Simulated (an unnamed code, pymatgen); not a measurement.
**What does Mn7Ru look like in a diffractometer?**

Space group P-6m2 (no. 187), a = 5.0529 Å, c = 4.0576 Å.

| site | atom | x | y | z |
| --- | --- | --- | --- | --- |
| 1b | Ru | 0 | 0 | 1/2 |
| 1e | Mn | 2/3 | 1/3 | 0 |
| 3j | Mn | 0.1713 | 0.3427 | 0 |
| 3k | Mn | 0.5001 | 0.4999 | 1/2 |

The structure is made up (other elements in a known structure type) and was relaxed with DFT (PBE) in that symmetry; it need not be stable.

Give the powder pattern for Cu Kα (mean) X-rays, λ = 1.54184 Å, 2θ from 10° to 80° (all lines; no thermal factor).

| 2θ (°) | d (Å) | I | hkl |
| --- | --- | --- | --- |
| 20.294 | 4.3760 | 4.4 | 100 |
| 21.905 | 4.0576 | 1.6 | 001 |
| 30.034 | 2.9753 | 5.5 | 101 |
| 35.533 | 2.5265 | 1.4 | 110 |
| 41.261 | 2.1880 | 25.9 | 200 |
| 42.133 | 2.1447 | 1.7 | 111 |
| 44.666 | 2.0288 | 26.4 | 002 |
| 47.194 | 1.9258 | 100.0 | 201 |
| 49.523 | 1.8406 | 0.9 | 102 |
| 55.564 | 1.6540 | 1.2 | 210 |
| 58.332 | 1.5819 | 0.7 | 112 |
| 60.443 | 1.5316 | 0.8 | 211 |
| 62.424 | 1.4877 | 13.9 | 202 |
| 63.810 | 1.4587 | 0.3 | 300 |
| 68.337 | 1.3727 | 0.5 | 301 |
| 69.498 | 1.3525 | 0.1 | 003 |
| 73.252 | 1.2922 | 0.5 | 103 |
| 73.936 | 1.2819 | 1.1 | 212 |
| 75.219 | 1.2632 | 14.8 | 220 |
| 78.869 | 1.2137 | 0.2 | 310 |
| 79.460 | 1.2061 | 0.3 | 221 |

The strongest lines are 201 at 47.19°, 002 at 44.67° and 200 at 41.26°. Calculated with pymatgen: kinematic powder X-ray diffraction, neutral independent atoms without anomalous dispersion, Lorentz-polarisation factor of an unpolarised beam without monochromator.

Intensity goes as |F|² × multiplicity × Lorentz-polarisation factor, with F = Σ f exp(−B s²) × Σ exp 2πi(hx + ky + lz) over the elements, s = sin θ/λ (f in electrons):

| hkl | s (Å⁻¹) | Ru: f·T × phase sum | Mn: f·T × phase sum | abs F | m | LP | I |
| --- | --- | --- | --- | --- | --- | --- | --- |
| 201 | 0.260 | 31.99 × (-1.00) | 17.02 × (-5.00+3.46i) | 131.0 | 12 | 10.0 | 100.0 |
| 210 | 0.302 | 30.07 × (1.00) | 15.70 × (-0.80-0.12i) | 17.6 | 12 | 6.9 | 1.2 |
| 101 | 0.168 | 36.76 × (-1.00) | 20.14 × (0.90+0.06i) | 18.7 | 12 | 27.0 | 5.5 |

For 201, |F| is 87 % of what all atoms in phase would give; for 210 it is 13 %.

Q: Which lines appear with neutrons of λ = 2.41 Å between 10° and 150°, and how strong are they (lines of intensity 2 or more; no thermal factor)?

```tsv
2θ (°)	d (Å)	I	hkl
31.968	4.3760	86.4	100
34.552	4.0576	23.3	001
47.782	2.9753	73.1	101
56.973	2.5265	29.2	110
66.835	2.1880	35.5	200
68.368	2.1447	45.3	111
72.875	2.0288	21.7	002
77.468	1.9258	100.0	201
81.790	1.8406	38.9	102
93.531	1.6540	28.1	210
99.237	1.5819	31.1	112
103.767	1.5316	70.5	211
108.190	1.4877	46.7	202
111.401	1.4587	15.6	300
122.771	1.3727	32.1	301
125.978	1.3525	5.4	003
137.658	1.2922	34.9	103
140.097	1.2819	67.7	212
145.071	1.2632	66.9	220
```

The strongest lines are 201 at 77.47°, 100 at 31.97° and 101 at 47.78°. These are simulated lines (pymatgen; kinematic powder neutron diffraction, constant wavelength, bound coherent scattering lengths of natural elements, Lorentz factor 1/(sin² θ cos θ), nuclear scattering alone).

Scattering powers: Ru Z = 44, b = 7.03 fm and Mn Z = 25, b = -3.73 fm. Mn scatters neutrons with a negative length.

Run times and hardware (Mn7Ru), all on 4 threads of Arm Neoverse V1, shared host:

| program | run | level | atoms | k-mesh | cutoff | wall time |
| --- | --- | --- | --- | --- | --- | --- |
| pymatgen | X-ray powder pattern | – | – | – | – | 1.3 s |
| pymatgen | neutron powder pattern | – | – | – | – | 1.3 s |
| unnamed code | cell relaxation | PBE, spin-polarised | 8 | 6×6×7 | 420 eV | 3.2 min |

[Logs are printed without paths, hosts, clocks, repeated set-up lines and the standing remarks that a program may print on its own settings, such as how far it seeks lower states.]

[A formula made up here can match a known compound.]
